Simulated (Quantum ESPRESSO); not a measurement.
# Li3TeI (invented, antiperovskite type): deformation potentials from strained cells

What does a small strain do to the gap and valleys of Li3TeI (invented, antiperovskite type)? The cell was relaxed beforehand at this level; its volume lies 29.9 % under that of the starting entry.

Main program and level: Quantum ESPRESSO 7.5; DFT PBE, scalar-relativistic, plane waves, SG15 norm-conserving pseudopotentials.

Most raw output is cut from this account.

### 1. Starting point

The structure is cubic, space group Pm-3m (No. 221). Conventional cell: a = 5.277 Å, b = 5.277 Å, c = 5.277 Å, α = 90.00°, β = 90.00°, γ = 90.00°. Nearest to I lie 12 Li at 3.73 Å. Nearest to Te lie 6 Li at 2.64 Å. Li has 2 Te at 2.64 Å nearest. Farther neighbours and most contacts between anions are not listed.

### 2. Ground state

The self-consistent density of the unstrained cell, on which its band runs build.

The input, scf.in:

```
&CONTROL
  calculation = 'scf'
  prefix      = 'x'
  outdir      = './tmp'
  pseudo_dir  = './pseudo'
  tprnfor     = .true.
  tstress     = .true.
/
&SYSTEM
  ibrav       = 0
  nat         = 5
  ntyp        = 3
  ecutwfc     = 80.0
  occupations = 'fixed'
  nbnd        = 23
/
&ELECTRONS
  conv_thr         = 1.0d-12
  mixing_beta      = 0.7
  electron_maxstep = 100
/
ATOMIC_SPECIES
 I     126.9045  I.upf
 Te    127.6000  Te.upf
 Li      6.9400  Li.upf
CELL_PARAMETERS angstrom
     5.276507076    0.000000000    0.000000000
     0.000000000    5.276507076    0.000000000
     0.000000000    0.000000000    5.276507076
ATOMIC_POSITIONS crystal
 I      0.000000000   0.000000000   0.000000000
 Te     0.500000000   0.500000000   0.500000000
 Li     0.500000000   0.500000000   0.000000000
 Li     0.500000000   0.000000000   0.500000000
 Li     0.000000000   0.500000000   0.500000000
K_POINTS automatic
 4 4 4 0 0 0
```

Run with:

```bash
> OMP_NUM_THREADS=1 mpirun -n 4 pw.x -nk 4 -in scf.in > scf.out
```

It took 18 s on 4 MPI ranks of Arm Neoverse V1, shared host; peak memory 0.16 GiB; 72 s of CPU time.

A gap read on the k-mesh alone can miss the band edges.

This step gave:

* free energy: -5667.4861 eV
* energy per atom: -1133.4972 eV
* volume per atom: 29.38 Å³
* pressure: 0.002 GPa
* gap on the ground-state mesh: 3.047 eV

At this level the gap is 3.05 eV on the k-mesh of the self-consistent run, which can miss the band edges.

### 3. Effective masses

The curvature is taken from levels at small steps around each extremum, in 13 directions and at two step lengths.

The input, bands.in:

```
&CONTROL
  verbosity = 'high'
  calculation = 'bands'
  prefix      = 'x'
  outdir      = './tmp'
  pseudo_dir  = './pseudo'
/
&SYSTEM
  nbnd = 32
  ibrav       = 0
  nat         = 5
  ntyp        = 3
  ecutwfc     = 80.0
  occupations = 'fixed'
/
&ELECTRONS
  diago_full_acc = .true.
  diago_thr_init = 1.0d-9
  conv_thr         = 1.0d-12
  mixing_beta      = 0.7
  electron_maxstep = 100
/
ATOMIC_SPECIES
 I     126.9045  I.upf
 Te    127.6000  Te.upf
 Li      6.9400  Li.upf
CELL_PARAMETERS angstrom
     5.276507076    0.000000000    0.000000000
     0.000000000    5.276507076    0.000000000
     0.000000000    0.000000000    5.276507076
ATOMIC_POSITIONS crystal
 I      0.000000000   0.000000000   0.000000000
 Te     0.500000000   0.500000000   0.500000000
 Li     0.500000000   0.500000000   0.000000000
 Li     0.500000000   0.000000000   0.500000000
 Li     0.000000000   0.500000000   0.500000000
K_POINTS crystal
 159
   0.000000000  0.000000000  0.000000000 1
   0.006718257  0.000000000  0.000000000 1
   0.000000000  0.006718257  0.000000000 1
   0.000000000  0.000000000  0.006718257 1
   0.004750525  0.004750525  0.000000000 1
   0.004750525 -0.004750525  0.000000000 1
   0.004750525  0.000000000  0.004750525 1
   0.004750525  0.000000000 -0.004750525 1
      [... 151 more points cut here ...]
```

Run with:

```bash
> OMP_NUM_THREADS=1 mpirun -n 4 pw.x -nk 4 -in bands.in > bands.out
```

Wall time 3.4 min (4 MPI ranks); peak memory 0.11 GiB.

Numbers from this step:

* gap: 3.047 eV
* least direct gap at the extrema: 3.081 eV

Principal masses from central differences at 0.008 and 0.03 1/Å; none where several bands meet, where no mass tensor could be fitted or where the gap at the point is too small for a parabola; 0.04 and 0.08 1/Å away from Γ, extrapolated to zero step, since the plane-wave count jumps with k. Band extrema:

| band | point | k1 | k2 | k3 | valleys in the zone | degeneracy | E - E_VBM (eV) | direct gap there (eV) | m1 (m_e) | m2 (m_e) | m3 (m_e) | DOS mass of one valley (m_e) | conductivity mass (m_e) | non-parabolicity (1/eV) |
| --- | --- | --- | --- | --- | --- | --- | --- | --- | --- | --- | --- | --- | --- | --- |
| conduction | Γ | 0 | 0 | 0 | 1 | 1 | 3.047 | 3.25 | 0.289 | 0.289 | 0.289 | 0.289 | 0.289 | - |
| conduction | M | 0 | 0.5 | 0.5 | 3 | 1 | 3.081 | 3.081 | 0.286 | 0.402 | 0.402 | 0.358 | 0.354 | - |
| valence | M | 0 | 0.5 | 0.5 | 3 | 2 | 0 | 3.081 | - | - | - | - | - | - |

The refined gap is 3.047 eV, within a few meV of the value on the ground-state mesh. Spin–orbit coupling is left out, and with these heavy atoms it can move the edges and change the masses.

### 4. Ground state of the strained cell: uniform, +1 %

Uniform scaling of the cell gives the volume potentials and the stiffness against it.

The cell differs from the one that the last finished run ended in (a 5.277 → 5.329 Å, b 5.277 → 5.329 Å, c 5.277 → 5.329 Å).

Edit scf.in of step 2 so:

```diff
@@ -17,3 +17,3 @@
 &ELECTRONS
-  conv_thr         = 1.0d-12
+  conv_thr         = 1.0d-10
   mixing_beta      = 0.7
@@ -26,5 +26,5 @@
 CELL_PARAMETERS angstrom
-     5.276507076    0.000000000    0.000000000
-     0.000000000    5.276507076    0.000000000
-     0.000000000    0.000000000    5.276507076
+     5.329272147    0.000000000    0.000000000
+     0.000000000    5.329272147    0.000000000
+     0.000000000    0.000000000    5.329272147
 ATOMIC_POSITIONS crystal
```

Run with:

```bash
> OMP_NUM_THREADS=1 mpirun -n 4 pw.x -nk 4 -in scf.in > scf.out
```

Wall time 18 s (4 MPI ranks); peak memory 0.17 GiB; 71 s of CPU time.

The run ends at a pressure of -0.50 GPa.

### 5. Strained cell: uniform, +1 %

The levels at the band extrema in this cell.

The input, bands.in:

```
&CONTROL
  verbosity = 'high'
  calculation = 'bands'
  prefix      = 'x'
  outdir      = './tmp'
  pseudo_dir  = './pseudo'
/
&SYSTEM
  nbnd = 29
  ibrav       = 0
  nat         = 5
  ntyp        = 3
  ecutwfc     = 80.0
  occupations = 'fixed'
/
&ELECTRONS
  diago_full_acc = .true.
  diago_thr_init = 1.0d-9
  conv_thr         = 1.0d-10
  mixing_beta      = 0.7
  electron_maxstep = 100
/
ATOMIC_SPECIES
 I     126.9045  I.upf
 Te    127.6000  Te.upf
 Li      6.9400  Li.upf
CELL_PARAMETERS angstrom
     5.329272147    0.000000000    0.000000000
     0.000000000    5.329272147    0.000000000
     0.000000000    0.000000000    5.329272147
ATOMIC_POSITIONS crystal
 I      0.000000000   0.000000000   0.000000000
 Te     0.500000000   0.500000000   0.500000000
 Li     0.500000000   0.500000000   0.000000000
 Li     0.500000000   0.000000000   0.500000000
 Li     0.000000000   0.500000000   0.500000000
K_POINTS crystal
 7
   0.000000000  0.000000000  0.000000000 1
   0.000000000  0.500000000  0.500000000 1
   0.500000000  0.000000000  0.500000000 1
   0.500000000  0.500000000  0.000000000 1
   0.000000000  0.500000000  0.500000000 1
   0.500000000  0.000000000  0.500000000 1
   0.500000000  0.500000000  0.000000000 1
```

Run with:

```bash
> OMP_NUM_THREADS=1 mpirun -n 4 pw.x -nk 4 -in bands.in > bands.out
```

Wall time 9.5 s (4 MPI ranks); peak memory 0.17 GiB; 38 s of CPU time.

From the highest filled level of the list; bands 1 to 21 are filled. Levels at the listed points:

| k1 | k2 | k3 | band 19 (eV) | band 20 (eV) | band 21 (eV) | band 22 (eV) | band 23 (eV) | band 24 (eV) |
| --- | --- | --- | --- | --- | --- | --- | --- | --- |
| 0 | 0 | 0 | -0.1889 | -0.1889 | -0.1889 | 2.984 | 4.252 | 4.252 |
| 0 | 0.5 | 0.5 | -0.6652 | 0 | 0 | 3.113 | 4.397 | 4.827 |
| 0.5 | 0 | 0.5 | -0.6652 | 0 | 0 | 3.113 | 4.397 | 4.827 |
| 0.5 | 0.5 | 0 | -0.6652 | 0 | 0 | 3.113 | 4.397 | 4.827 |
| 0 | 0.5 | 0.5 | -0.6652 | 0 | 0 | 3.113 | 4.397 | 4.827 |
| 0.5 | 0 | 0.5 | -0.6652 | 0 | 0 | 3.113 | 4.397 | 4.827 |
| 0.5 | 0.5 | 0 | -0.6652 | 0 | 0 | 3.113 | 4.397 | 4.827 |

### 6. Ground state of the strained cell: uniform, -1 %

The same strain reversed: the difference of the two runs gives the linear term.

The cell differs from the one that the last finished run ended in (a 5.329 → 5.224 Å, b 5.329 → 5.224 Å, c 5.329 → 5.224 Å).

Edit scf.in of step 4 so:

```diff
@@ -26,5 +26,5 @@
 CELL_PARAMETERS angstrom
-     5.329272147    0.000000000    0.000000000
-     0.000000000    5.329272147    0.000000000
-     0.000000000    0.000000000    5.329272147
+     5.223742005    0.000000000    0.000000000
+     0.000000000    5.223742005    0.000000000
+     0.000000000    0.000000000    5.223742005
 ATOMIC_POSITIONS crystal
```

Run with:

```bash
> OMP_NUM_THREADS=1 mpirun -n 4 pw.x -nk 4 -in scf.in > scf.out
```

It took 17 s on 4 MPI ranks; peak memory 0.17 GiB; 69 s of CPU time.

The run ends at a pressure of 0.58 GPa.

### 7. Strained cell: uniform, -1 %

Edit bands.in of step 5 so:

```diff
@@ -27,5 +27,5 @@
 CELL_PARAMETERS angstrom
-     5.329272147    0.000000000    0.000000000
-     0.000000000    5.329272147    0.000000000
-     0.000000000    0.000000000    5.329272147
+     5.223742005    0.000000000    0.000000000
+     0.000000000    5.223742005    0.000000000
+     0.000000000    0.000000000    5.223742005
 ATOMIC_POSITIONS crystal
```

Run with:

```bash
> OMP_NUM_THREADS=1 mpirun -n 4 pw.x -nk 4 -in bands.in > bands.out
```

Run time: 8.9 s. Hardware: 4 MPI ranks; peak memory 0.17 GiB; 35 s of CPU time.

From the highest filled level of the list; bands 1 to 21 are filled. Levels at the listed points:

| k1 | k2 | k3 | band 19 (eV) | band 20 (eV) | band 21 (eV) | band 22 (eV) | band 23 (eV) | band 24 (eV) |
| --- | --- | --- | --- | --- | --- | --- | --- | --- |
| 0 | 0 | 0 | -0.2181 | -0.2181 | -0.2181 | 3.114 | 4.239 | 4.239 |
| 0 | 0.5 | 0.5 | -0.7556 | 0 | 0 | 3.046 | 4.486 | 4.778 |
| 0.5 | 0 | 0.5 | -0.7556 | 0 | 0 | 3.046 | 4.486 | 4.778 |
| 0.5 | 0.5 | 0 | -0.7556 | 0 | 0 | 3.046 | 4.486 | 4.778 |
| 0 | 0.5 | 0.5 | -0.7556 | 0 | 0 | 3.046 | 4.486 | 4.778 |
| 0.5 | 0 | 0.5 | -0.7556 | 0 | 0 | 3.046 | 4.486 | 4.778 |
| 0.5 | 0.5 | 0 | -0.7556 | 0 | 0 | 3.046 | 4.486 | 4.778 |

### 8. Ground state of the strained cell: along z, +1 %

A stretch along z lowers the symmetry: it can split degenerate edges and shift valleys on the z axis against those on x and y.

The cell differs from the one that the last finished run ended in (a 5.224 → 5.277 Å, b 5.224 → 5.277 Å, c 5.224 → 5.329 Å).

Edit scf.in of step 6 so:

```diff
@@ -26,5 +26,5 @@
 CELL_PARAMETERS angstrom
-     5.223742005    0.000000000    0.000000000
-     0.000000000    5.223742005    0.000000000
-     0.000000000    0.000000000    5.223742005
+     5.276507076    0.000000000    0.000000000
+     0.000000000    5.276507076    0.000000000
+     0.000000000    0.000000000    5.329272147
 ATOMIC_POSITIONS crystal
```

Run with:

```bash
> OMP_NUM_THREADS=1 mpirun -n 4 pw.x -nk 4 -in scf.in > scf.out
```

Run time: 28 s. Hardware: 4 MPI ranks; peak memory 0.17 GiB; 1.9 min of CPU time.

The run ends at a pressure of -0.17 GPa.

### 9. Strained cell: along z, +1 %

Edit bands.in of step 7 so:

```diff
@@ -27,5 +27,5 @@
 CELL_PARAMETERS angstrom
-     5.223742005    0.000000000    0.000000000
-     0.000000000    5.223742005    0.000000000
-     0.000000000    0.000000000    5.223742005
+     5.276507076    0.000000000    0.000000000
+     0.000000000    5.276507076    0.000000000
+     0.000000000    0.000000000    5.329272147
 ATOMIC_POSITIONS crystal
```

Run with:

```bash
> OMP_NUM_THREADS=1 mpirun -n 4 pw.x -nk 4 -in bands.in > bands.out
```

Run time: 9.6 s. Hardware: 4 MPI ranks; peak memory 0.17 GiB; 38 s of CPU time.

From the highest filled level of the list; bands 1 to 21 are filled. Levels at the listed points:

| k1 | k2 | k3 | band 19 (eV) | band 20 (eV) | band 21 (eV) | band 22 (eV) | band 23 (eV) | band 24 (eV) |
| --- | --- | --- | --- | --- | --- | --- | --- | --- |
| 0 | 0 | 0 | -0.213 | -0.213 | -0.1976 | 3.016 | 4.207 | 4.273 |
| 0 | 0.5 | 0.5 | -0.6988 | -0.0058 | 0 | 3.095 | 4.434 | 4.817 |
| 0.5 | 0 | 0.5 | -0.6988 | -0.0058 | 0 | 3.095 | 4.434 | 4.817 |
| 0.5 | 0.5 | 0 | -0.7132 | -0.0236 | -0.0236 | 3.058 | 4.386 | 4.769 |
| 0 | 0.5 | 0.5 | -0.6988 | -0.0058 | 0 | 3.095 | 4.434 | 4.817 |
| 0.5 | 0 | 0.5 | -0.6988 | -0.0058 | 0 | 3.095 | 4.434 | 4.817 |
| 0.5 | 0.5 | 0 | -0.7132 | -0.0236 | -0.0236 | 3.058 | 4.386 | 4.769 |

### 10. Ground state of the strained cell: along z, -1 %

The cell differs from the one that the last finished run ended in (c 5.329 → 5.224 Å).

Edit scf.in of step 8 so:

```diff
@@ -28,3 +28,3 @@
      0.000000000    5.276507076    0.000000000
-     0.000000000    0.000000000    5.329272147
+     0.000000000    0.000000000    5.223742005
 ATOMIC_POSITIONS crystal
```

Run with:

```bash
> OMP_NUM_THREADS=1 mpirun -n 4 pw.x -nk 4 -in scf.in > scf.out
```

The job ended after 28 s (4 MPI ranks; peak memory 0.17 GiB).

The run ends at a pressure of 0.19 GPa.

### 11. Strained cell: along z, -1 %

Edit bands.in of step 9 so:

```diff
@@ -29,3 +29,3 @@
      0.000000000    5.276507076    0.000000000
-     0.000000000    0.000000000    5.329272147
+     0.000000000    0.000000000    5.223742005
 ATOMIC_POSITIONS crystal
```

Run with:

```bash
> OMP_NUM_THREADS=1 mpirun -n 4 pw.x -nk 4 -in bands.in > bands.out
```

The job ended after 11 s (4 MPI ranks; peak memory 0.17 GiB).

From the highest filled level of the list; bands 1 to 21 are filled. Levels at the listed points:

| k1 | k2 | k3 | band 19 (eV) | band 20 (eV) | band 21 (eV) | band 22 (eV) | band 23 (eV) | band 24 (eV) |
| --- | --- | --- | --- | --- | --- | --- | --- | --- |
| 0 | 0 | 0 | -0.2314 | -0.2168 | -0.2168 | 3.055 | 4.198 | 4.266 |
| 0 | 0.5 | 0.5 | -0.743 | -0.0234 | -0.0182 | 3.043 | 4.426 | 4.761 |
| 0.5 | 0 | 0.5 | -0.743 | -0.0234 | -0.0182 | 3.043 | 4.426 | 4.761 |
| 0.5 | 0.5 | 0 | -0.7274 | 0 | 0 | 3.082 | 4.478 | 4.819 |
| 0 | 0.5 | 0.5 | -0.743 | -0.0234 | -0.0182 | 3.043 | 4.426 | 4.761 |
| 0.5 | 0 | 0.5 | -0.743 | -0.0234 | -0.0182 | 3.043 | 4.426 | 4.761 |
| 0.5 | 0.5 | 0 | -0.7274 | 0 | 0 | 3.082 | 4.478 | 4.819 |

### 12. Ground state of the strained cell: shear along [111], +1 %

A shear along [111] gives the trigonal potential and C44.

The cell differs from the one that the last finished run ended in (c 5.224 → 5.277 Å, α 90.0 → 88.8°, β 90.0 → 88.8°, γ 90.0 → 88.8°).

Edit scf.in of step 10 so:

```diff
@@ -26,5 +26,5 @@
 CELL_PARAMETERS angstrom
-     5.276507076    0.000000000    0.000000000
-     0.000000000    5.276507076    0.000000000
-     0.000000000    0.000000000    5.223742005
+     5.276507076    0.052765071    0.052765071
+     0.052765071    5.276507076    0.052765071
+     0.052765071    0.052765071    5.276507076
 ATOMIC_POSITIONS crystal
```

Run with:

```bash
> OMP_NUM_THREADS=1 mpirun -n 4 pw.x -nk 4 -in scf.in > scf.out
```

It took 23 s on 4 MPI ranks; peak memory 0.17 GiB.

The run ends at a pressure of 0.01 GPa.

### 13. Strained cell: shear along [111], +1 %

Edit bands.in of step 11 so:

```diff
@@ -27,5 +27,5 @@
 CELL_PARAMETERS angstrom
-     5.276507076    0.000000000    0.000000000
-     0.000000000    5.276507076    0.000000000
-     0.000000000    0.000000000    5.223742005
+     5.276507076    0.052765071    0.052765071
+     0.052765071    5.276507076    0.052765071
+     0.052765071    0.052765071    5.276507076
 ATOMIC_POSITIONS crystal
```

Run with:

```bash
> OMP_NUM_THREADS=1 mpirun -n 4 pw.x -nk 4 -in bands.in > bands.out
```

It took 9.2 s on 4 MPI ranks; peak memory 0.17 GiB.

From the highest filled level of the list; bands 1 to 21 are filled. Levels at the listed points:

| k1 | k2 | k3 | band 19 (eV) | band 20 (eV) | band 21 (eV) | band 22 (eV) | band 23 (eV) | band 24 (eV) |
| --- | --- | --- | --- | --- | --- | --- | --- | --- |
| 0 | 0 | 0 | -0.3153 | -0.1941 | -0.1941 | 3.013 | 4.216 | 4.216 |
| 0 | 0.5 | 0.5 | -0.7383 | -0.0523 | 0 | 3.047 | 4.38 | 4.771 |
| 0.5 | 0 | 0.5 | -0.7383 | -0.0523 | 0 | 3.047 | 4.38 | 4.771 |
| 0.5 | 0.5 | 0 | -0.7383 | -0.0523 | 0 | 3.047 | 4.38 | 4.771 |
| 0 | 0.5 | 0.5 | -0.7383 | -0.0523 | 0 | 3.047 | 4.38 | 4.771 |
| 0.5 | 0 | 0.5 | -0.7383 | -0.0523 | 0 | 3.047 | 4.38 | 4.771 |
| 0.5 | 0.5 | 0 | -0.7383 | -0.0523 | 0 | 3.047 | 4.38 | 4.771 |

(Part 1 of 2 ends here.)

[Launcher and loader lines and one remark on files are left out of these logs.]

[Logs are printed without paths, hosts, clocks, repeated set-up lines and the standing remarks that a program may print on its own settings, such as how far it seeks lower states.]

[Hosts, paths, dates, database ids (printed as entryN), source tags and the programs' standing remarks are cut or masked in the printed files.]
